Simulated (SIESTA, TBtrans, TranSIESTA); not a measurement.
# Transport through B chain with one bond drawn out by 0.9 Å, part 4 of 4

How does B chain with one bond drawn out by 0.9 Å carry current as the voltage rises? The current runs along the third cell vector; the first and last atoms are layers of the leads.

SIESTA 5.4.2, TranSIESTA 5.4.2 and TBtrans 5.4.2; PBE, numerical atomic orbitals (SZP), PseudoDojo norm-conserving files converted to PSML; Green functions with half-infinite leads (the session's first sound run).

So far, transmission at the Fermi level: step 4 (T(E) at 0 V, case first run) 0.719; step 6 (bias 0.1 V) 0.719; step 8 (bias 0.2 V) 0.720; step 10 (bias 0.4 V) 0.724.

## Step 11: The open system under bias, bias 0.7 V

This step: PBE, numerical atomic orbitals (SZP), PseudoDojo norm-conserving files converted to PSML; open system by non-equilibrium Green functions (TranSIESTA 5.4.2).

The bias moves on to 0.7 V from the last converged density.

Contents of DEV.fdf:

```
SystemLabel DEV
NumberOfAtoms 14
NumberOfSpecies 1
%block ChemicalSpeciesLabel
  1 5 B
%endblock ChemicalSpeciesLabel
LatticeConstant 1.0 Ang
%block LatticeVectors
  9.000000 0.000000 0.000000
  0.000000 9.000000 0.000000
  0.000000 0.000000 22.600000
%endblock LatticeVectors
AtomicCoordinatesFormat Ang
%block AtomicCoordinatesAndAtomicSpecies
  4.500000 4.500000 0.775000 1
  4.500000 4.500000 2.325000 1
  4.500000 4.500000 3.875000 1
  4.500000 4.500000 5.425000 1
  4.500000 4.500000 6.975000 1
  4.500000 4.500000 8.525000 1
  4.500000 4.500000 10.075000 1
  4.500000 4.500000 12.525000 1
  4.500000 4.500000 14.075000 1
  4.500000 4.500000 15.625000 1
  4.500000 4.500000 17.175000 1
  4.500000 4.500000 18.725000 1
  4.500000 4.500000 20.275000 1
  4.500000 4.500000 21.825000 1
%endblock AtomicCoordinatesAndAtomicSpecies
XC.Functional GGA
XC.Authors PBE
PAO.BasisSize SZP
PAO.EnergyShift 0.01 Ry
PAO.SplitNorm 0.15
Mesh.Cutoff 250 Ry
ElectronicTemperature 300 K
Spin non-polarized
MaxSCFIterations 120
SCF.MustConverge true
SCF.DM.Tolerance 0.002
SCF.H.Tolerance 0.03 eV
TS.SCF.DM.Tolerance 0.0001
TS.SCF.H.Tolerance 3.675e-04 Ry
SCF.Mixer.Method Pulay
SCF.Mixer.Weight 0.1
SCF.Mixer.History 4
WriteMullikenPop 1
%block kgrid.MonkhorstPack
  1 0 0 0.0
  0 1 0 0.0
  0 0 7 0.0
%endblock kgrid.MonkhorstPack
%block TS.Elecs
  Left
  Right
%endblock TS.Elecs
%block TS.Elec.Left
  HS ELEC.TSHS
  chemical-potential Left
  semi-inf-direction -A3
  electrode-position 1
  bulk true
  Eta 0.0001 eV
  Out-of-core true
  tbt.Out-of-core false
%endblock TS.Elec.Left
%block TS.Elec.Right
  HS ELEC.TSHS
  chemical-potential Right
  semi-inf-direction +A3
  electrode-position end -1
  bulk true
  Eta 0.0001 eV
  Out-of-core true
  tbt.Out-of-core false
%endblock TS.Elec.Right
%block TS.ChemPots
  Left
  Right
%endblock TS.ChemPots
%block TS.ChemPot.Left
  mu V/2
  contour.eq
    begin
      C-Left
      T-Left
    end
%endblock TS.ChemPot.Left
%block TS.Contour.C-Left
  part circle
  from -30.0 eV + V/2 to -10 kT + V/2
  points 25
  method g-legendre
%endblock TS.Contour.C-Left
%block TS.Contour.T-Left
  part tail
  from prev to inf
  points 10
  method g-fermi
%endblock TS.Contour.T-Left
%block TS.ChemPot.Right
  mu -V/2
  contour.eq
    begin
      C-Right
      T-Right
    end
%endblock TS.ChemPot.Right
%block TS.Contour.C-Right
  part circle
  from -30.0 eV - V/2 to -10 kT - V/2
  points 25
  method g-legendre
%endblock TS.Contour.C-Right
%block TS.Contour.T-Right
  part tail
  from prev to inf
  points 10
  method g-fermi
%endblock TS.Contour.T-Right
TS.Elecs.Neglect.Principal true
TS.Contours.Eq.Pole 2.5 eV
%block TS.Contours.nEq
  neq
%endblock TS.Contours.nEq
%block TS.Contour.nEq.neq
  part line
  from -|V|/2 - 5 kT to |V|/2 + 5 kT
  delta 0.02 eV
  method mid-rule
%endblock TS.Contour.nEq.neq
SaveElectrostaticPotential true
DM.UseSaveDM true
SolutionMethod transiesta
TS.Voltage 0.7 eV
TS.SCF.dQ.Converge false
TS.Contours.nEq.Eta 0.005 eV
```

The run is started by

```bash
> OMP_NUM_THREADS=1 mpirun -n 2 siesta DEV.fdf > main.scf0.7.out
```

The program printed:

```text
[...]
initatomlists: Number of atoms, orbitals, and projectors:     14   126   112
siesta: k-grid: Number of k-points = 4
ts: Voltage                                         =    0.7000 Volts
Attempting to read DM, EDM from TSDE file... Succeeded...
InitMesh: MESH = 90 x 90 x 216 = 1749600
[...]
iscf     Eharris(eV)        E_KS(eV)     FreeEng(eV)     dDmax    Ef(eV) dHmax(eV)
[...]
ts-scf:    7    -1563.301506    -1563.301309    -1563.301309  0.000209 -6.560800  0.005817
ts-q:    10.817    13.944     1.125    13.944     1.139 -0.528E-02
[...]
ts-q:    10.818    13.944     1.125    13.944     1.139 -0.517E-02
ts-scf:   10    -1563.306844    -1563.307143    -1563.307143  0.000025 -6.560800  0.000946
[...]
SCF Convergence by DM+H criterion
max |DM_out - DM_in|         :     0.0000254014
max |H_out - H_in|      (eV) :     0.0009461954
     Q(TS) - Q(dev)          :    -0.0051691440
SCF cycle converged after 10 iterations
Total charge                  [Q]  :     41.99483
Excess charge                [dQ]  : -5.16914E-03
siesta:         Total =   -1079.990954
siesta:         Fermi =      -6.560800
dhscf: Vacuum level (max, mean) =    0.301354   -0.133672 eV
Job completed
```

It took 13 s on 2 MPI ranks of Arm Neoverse V1, shared host; peak memory 0.6 GiB.

Electrostatic, mean over the points within 1.5 Å of the atoms' projections. The potential energy less that at 0 V, bias 0.7 V by z:

```csv
z (Å),"potential energy less that at 0 V, bias 0.7 V (eV)"
0,0.350
1,0.332
2,0.313
3,0.295
4,0.278
5,0.265
6,0.262
7,0.253
8,0.277
9,0.285
10,0.287
11,-0.0113
12,-0.0956
13,-0.341
14,-0.317
15,-0.302
16,-0.296
17,-0.287
18,-0.287
19,-0.296
20,-0.310
21,-0.326
22,-0.343
```

The open region is not held to a fixed charge; it ends 0.0052 electron under neutrality, which is small.

## Step 12: Side by side

The series side by side:

```csv
bias (V),excess charge of the open region (e)
0.1,1.57e-4
0.2,-5.33e-5
0.4,-0.00111
0.7,-0.00517
```

The runs together. Table of potential energy less that at 0 V by z:

| z (Å) | 0.1 (eV) | 0.2 (eV) | 0.4 (eV) | 0.7 (eV) |
| --- | --- | --- | --- | --- |
| 0 | 0.0500 | 0.1000 | 0.200 | 0.350 |
| 2 | 0.0453 | 0.0905 | 0.181 | 0.313 |
| 4 | 0.0413 | 0.0822 | 0.163 | 0.278 |
| 6 | 0.0408 | 0.0806 | 0.158 | 0.262 |
| 8 | 0.0445 | 0.0876 | 0.170 | 0.277 |
| 10 | 0.0431 | 0.0851 | 0.168 | 0.287 |
| 12 | -0.0111 | -0.0234 | -0.0496 | -0.0956 |
| 14 | -0.0446 | -0.0901 | -0.182 | -0.317 |
| 16 | -0.0410 | -0.0827 | -0.167 | -0.296 |
| 18 | -0.0407 | -0.0817 | -0.164 | -0.287 |
| 20 | -0.0444 | -0.0888 | -0.178 | -0.310 |
| 22 | -0.0490 | -0.0981 | -0.196 | -0.343 |

## Step 13: Transmission and current under bias, bias 0.7 V

This step: PBE, numerical atomic orbitals (SZP), PseudoDojo norm-conserving files converted to PSML; open system by non-equilibrium Green functions (TBtrans 5.4.2).

Contents of TBT.fdf:

```
TS.Voltage 0.7 eV
%block TBT.k
  1 0 0 0.0
  0 1 0 0.0
  0 0 1 0.0
%endblock TBT.k
%block TBT.Contour.line
  from -2.0125 eV to 2.0125 eV
  delta 0.025 eV
  method mid-rule
%endblock TBT.Contour.line
TBT.T.Bulk true
TBT.DOS.Gf true
TBT.T.Eig 3
TBT.Elecs.Eta 0.0001 eV
TBT.DOS.A true
TBT.Current.Orb true
%include DEV.fdf
```

The run is started by

```bash
> OMP_NUM_THREADS=1 mpirun -n 2 tbtrans TBT.fdf > main.tbt0.7.out
```

The program printed:

```text
[set-up: chosen lines alone; mixer, timer, moment and ruler lines and repeats of a warning are left out throughout]
                           *  WELCOME TO TBtrans  *
reinit: Reading from file TBT.fdf
reinit: System Label: DEV
tbt: Number of transport k-points = 1
tbt: Electronic temperature (reference)             =  300.0000 K
tbt: Voltage                                        =    0.7000 Volts
tbt:           >> Electrodes <<
tbt: >> Left
tbt:   Chemical shift                               =    0.350000 eV
tbt:   Electronic temperature                       =  300.000000 K
[...]
tbt:   Electronic temperature                       =  300.000000 K
tbt:   Electrode self-energy imaginary Eta          =  0.1000E-03 eV
ts:              >> TBtrans contour <<
 Left principal cell is perfect!
 Right principal cell is perfect!
Region (4): [A]-device
  [ 6 -- 9 ]
  [ 1 -- 5 ]
  [ 6 -- 9 ]
  [ 10 -- 14 ]
  [ 6 -- 9 ]
Region (2): [TRI] device region
tbt: [memory] sum of electrode and sparse: 442.688 kB
tbt: Estimated file size of DEV.TBT.nc: 929.734 kB
[...]
Currents (ensure entire Fermi function window):
Left -> Right, V [V] / I [A]: 0.700000     V / 0.199460E-04 A
Left -> Right, V [V] / P [W]: 0.700000     V / -.716413E-05 W
```

Wall time 1.6 s (2 MPI ranks); peak memory 0.19 GiB.

One spin; bias 0.7 V; set to 0 where a lead has no channel. Table of transmission by energy, zero at the mean Fermi level:

```
energy (eV)  transmission
     -2.000             0
     -1.900             0
     -1.800             0
     -1.700             0
     -1.600             0
     -1.500             0
     -1.400             0
     -1.300             0
     -1.200             0
     -1.100             0
     -1.000             0
     -0.900             0
     -0.800             0
     -0.700             0
     -0.600             0
     -0.500         0.553
     -0.400         0.752
     -0.300         0.779
     -0.275         0.779
     -0.200         0.773
     -0.100         0.758
      0.000         0.740
      0.100         0.721
      0.200         0.702
      0.300         0.684
      0.400         0.667
      0.500         0.651
      0.600         0.636
      0.700         0.623
      0.800         0.611
      0.900         0.600
      1.000         0.590
      1.100         0.581
      1.200         0.574
      1.300         0.567
      1.400         0.561
      1.500         0.556
      1.600         0.552
      1.700         0.549
      1.800         0.546
      1.900         0.544
      2.000         0.542
```

The current is 39.9 μA for both spins, so I/V is 0.736 G0. TBtrans prints one spin, half of that.

## Step 14: Side by side

The runs compared:

```csv
bias (V),"current (A, both spins)"
0.1,5.57e-6
0.2,1.11e-5
0.4,2.24e-5
0.7,3.99e-5
```

The runs together. The transmission by energy, zero at the mean Fermi level:

```
energy (eV)    0.1    0.2    0.4    0.7
    -2.0000      0      0      0      0
    -1.7500      0      0      0      0
    -1.5000      0      0      0      0
    -1.2500      0      0      0      0
    -1.0000      0      0      0      0
    -0.7500  0.349  0.269      0      0
    -0.5000  0.647  0.648  0.648  0.553
    -0.2500  0.721  0.723  0.733  0.778
    -0.1750  0.725  0.727  0.735  0.770
    -0.1500  0.725  0.727  0.735  0.766
     0.0000  0.719  0.720  0.724  0.740
     0.2500  0.691  0.691  0.692  0.693
     0.5000  0.657  0.656  0.656  0.651
     0.7500  0.624  0.624  0.622  0.617
     1.0000  0.596  0.596  0.595  0.590
     1.2500  0.574  0.574  0.573  0.570
     1.5000  0.557  0.557  0.557  0.556
     1.7500  0.546  0.546  0.547  0.547
     2.0000  0.540  0.540  0.541  0.542
```

## Step 15: The I-V curve

This step: PBE, numerical atomic orbitals (SZP), PseudoDojo norm-conserving files converted to PSML; open system by non-equilibrium Green functions (SIESTA post-processed).

The currents of all voltages are gathered, beside the estimate that a fixed zero-bias T(E) would give.

Current through one cell, both spins against bias:

| bias (V) | self-consistent (μA) | from the zero-bias transmission (μA) |
| --- | --- | --- |
| 0.000 | 0 | 0 |
| 0.100 | 5.57 | 5.57 |
| 0.200 | 11.1 | 11.1 |
| 0.400 | 22.4 | 22.2 |
| 0.700 | 39.9 | 38.5 |

## Step 16: Self-consistent junction, 0 V: pole = 0.5

This step: PBE, numerical atomic orbitals (SZP), PseudoDojo norm-conserving files converted to PSML; open system by non-equilibrium Green functions (TranSIESTA 5.4.2).

Changed here: pole 0.5 eV. The poles that the contour encloses set how far it stays from the real axis.

DEV.fdf: that of step 11 with these lines changed.

```diff
@@ -37,3 +37,3 @@
 Spin non-polarized
-MaxSCFIterations 120
+MaxSCFIterations 200
 SCF.MustConverge true
@@ -42,6 +42,6 @@
 TS.SCF.DM.Tolerance 0.0001
-TS.SCF.H.Tolerance 3.675e-04 Ry
+TS.SCF.H.Tolerance 2.205e-04 Ry
 SCF.Mixer.Method Pulay
 SCF.Mixer.Weight 0.1
-SCF.Mixer.History 4
+SCF.Mixer.History 10
 WriteMullikenPop 1
@@ -121,3 +121,3 @@
 TS.Elecs.Neglect.Principal true
-TS.Contours.Eq.Pole 2.5 eV
+TS.Contours.Eq.Pole 0.5 eV
 %block TS.Contours.nEq
@@ -134,3 +134,3 @@
 SolutionMethod transiesta
-TS.Voltage 0.7 eV
+TS.Voltage 0 eV
 TS.SCF.dQ.Converge false
```

The run is started by

```bash
> OMP_NUM_THREADS=1 mpirun -n 2 siesta DEV.fdf > main.v0.scf0.out
```

The program printed:

```text
[...]
initatomlists: Number of atoms, orbitals, and projectors:     14   126   112
siesta: k-grid: Number of k-points = 4
ts: Voltage                                         =    0.0000 Volts
Attempting to read DM, EDM from TSDE file... Failed...
Attempting to read DM from file... Failed...
InitMesh: MESH = 90 x 90 x 216 = 1749600
[...]
iscf     Eharris(eV)        E_KS(eV)     FreeEng(eV)     dDmax    Ef(eV) dHmax(eV)
[...]
ts-scf:    8    -1563.513047    -1563.494893    -1563.494893  0.000178 -6.560800  0.026752
[...]
ts-q:    10.807    13.944     1.140    13.944     1.140  0.704E-04
ts-scf:   11    -1563.451509    -1563.459474    -1563.459474  0.000071 -6.560800  0.000777
[...]
SCF Convergence by DM+H criterion
max |DM_out - DM_in|         :     0.0000707715
max |H_out - H_in|      (eV) :     0.0007767291
     Q(TS) - Q(dev)          :     0.0000704381
SCF cycle converged after 11 iterations
Total charge                  [Q]  :     42.00007
Excess charge                [dQ]  :  7.04381E-05
siesta:         Total =   -1080.143286
siesta:         Fermi =      -6.560800
dhscf: Vacuum level (max, mean) =   -0.048630   -0.127299 eV
Job completed
```

Elapsed: 24 s, on 2 MPI ranks; peak memory 0.58 GiB.

This step gave:

* excess charge of the open region: 7.04e-5 e

The open region is not held to a fixed charge; it ends 7.0e-5 electron over neutrality, which is small. The largest force on an atom between the electrode layers and over 3 Å from them is 5.6 eV/Å, so this geometry lies far from its minimum at this level.

## Step 17: Transmission at zero bias: pole = 0.5

This step: PBE, numerical atomic orbitals (SZP), PseudoDojo norm-conserving files converted to PSML; open system by non-equilibrium Green functions (TBtrans 5.4.2).

TBT.fdf: that of step 13 with these lines changed.

```diff
@@ -1,2 +1,2 @@
-TS.Voltage 0.7 eV
+TS.Voltage 0 eV
 %block TBT.k
```

The run is started by

```bash
> OMP_NUM_THREADS=1 mpirun -n 2 tbtrans TBT.fdf > main.v0.tbt0.out
```

The program printed:

```text
[set-up: chosen lines alone; mixer, timer, moment and ruler lines and repeats of a warning are left out throughout]
                           *  WELCOME TO TBtrans  *
reinit: Reading from file TBT.fdf
reinit: System Label: DEV
tbt: Number of transport k-points = 1
tbt: Electronic temperature (reference)             =  300.0000 K
tbt: No applied bias
tbt:           >> Electrodes <<
tbt: >> Left
tbt:   Chemical shift                               =    0.000000 eV
tbt:   Electronic temperature                       =  300.000000 K
[...]
tbt:   Electronic temperature                       =  300.000000 K
tbt:   Electrode self-energy imaginary Eta          =  0.1000E-03 eV
ts:              >> TBtrans contour <<
 Left principal cell is perfect!
 Right principal cell is perfect!
Region (4): [A]-device
  [ 6 -- 9 ]
  [ 1 -- 5 ]
  [ 6 -- 9 ]
  [ 10 -- 14 ]
  [ 6 -- 9 ]
Region (2): [TRI] device region
tbt: [memory] sum of electrode and sparse: 442.688 kB
tbt: Estimated file size of DEV.TBT.nc: 929.734 kB
[...]
Currents (ensure entire Fermi function window):
Left -> Right, V [V] / I [A]:  0.00000     V /  0.00000     A
Left -> Right, V [V] / P [W]:  0.00000     V /  0.00000     W
```

Run time: 1.5 s. Hardware: 2 MPI ranks; peak memory 0.19 GiB.

Numbers from this step:

* transmission at the Fermi level: 0.7189

One spin; set to 0 where a lead has no channel. Table of transmission by energy, zero at the Fermi level:

energy (eV), transmission and a bar:
```
   -2.000      0.000 
   -1.900      0.000 
   -1.800      0.000 
   -1.700      0.000 
   -1.600      0.000 
   -1.500      0.000 
   -1.400      0.000 
   -1.300      0.000 
   -1.200      0.000 
   -1.100      0.000 
   -1.000      0.000 
   -0.900      0.000 
   -0.800      0.258 ###########
   -0.700      0.453 ###################
   -0.600      0.574 ########################
   -0.500      0.647 ###########################
   -0.400      0.691 #############################
   -0.300      0.714 ##############################
   -0.200      0.724 ##############################
   -0.150      0.725 ##############################
   -0.100      0.724 ##############################
    0.000      0.719 ##############################
    0.100      0.709 #############################
    0.200      0.698 #############################
    0.300      0.684 ############################
    0.400      0.671 ############################
    0.500      0.657 ###########################
    0.600      0.643 ###########################
    0.700      0.630 ##########################
    0.800      0.618 ##########################
    0.900      0.607 #########################
    1.000      0.596 #########################
    1.100      0.586 ########################
    1.200      0.578 ########################
    1.300      0.570 ########################
    1.400      0.563 #######################
    1.500      0.557 #######################
    1.600      0.552 #######################
    1.700      0.548 #######################
    1.800      0.544 #######################
    1.900      0.542 ######################
    2.000      0.539 ######################
```

The conductance is 0.718 G0, within 0.5 % of that of the case first run. The largest eigenchannels at the Fermi level pass 0.36 and 0.36.

## Step 18: The I-V curve

This step: PBE, numerical atomic orbitals (SZP), PseudoDojo norm-conserving files converted to PSML; open system by non-equilibrium Green functions (SIESTA post-processed).

The run finished with changed settings (pole = 0.5); it serves as a test.

## Step 19: Summary of results

```yaml
conductance_first_run: 0.718 G₀
conductance_pole_0p5_ev_no_harm_here: 0.718 G₀
current_at_0p7_v_first_run: 39.9 μA
```

What this shows: The junction conducts 0.718 G0 at zero bias and carries 39.9 μA at 0.7 V. In the case first run the junction passes 36 % of what the lead's channels allow. At 0.7 V the self-consistent current is 1.0 times what the zero-bias transmission gives. The geometry stands as built, unrelaxed; at zero bias the first case bears forces up to 5.6 eV/Å on atoms away from the electrode layers. The leads are evenly spaced chains of single atoms, an idealisation: real ones can dimerise or buckle, and some carry moments. Of the session's 20 records, 5 are not shown: repeated electrode runs and relaxations, cycles of the same form as earlier ones, some side tests of settings, or summaries that rest on unsound runs.

[Logs are printed without paths, hosts, clocks, repeated set-up lines and the standing remarks that a program may print on its own settings, such as how far it seeks lower states.]

[Hosts, paths, dates, database ids (printed as entryN), source tags and the programs' standing remarks are cut or masked in the printed files.]

[The hand estimate by Mott's formula is printed only where it lies within 25 % of the full integral.]
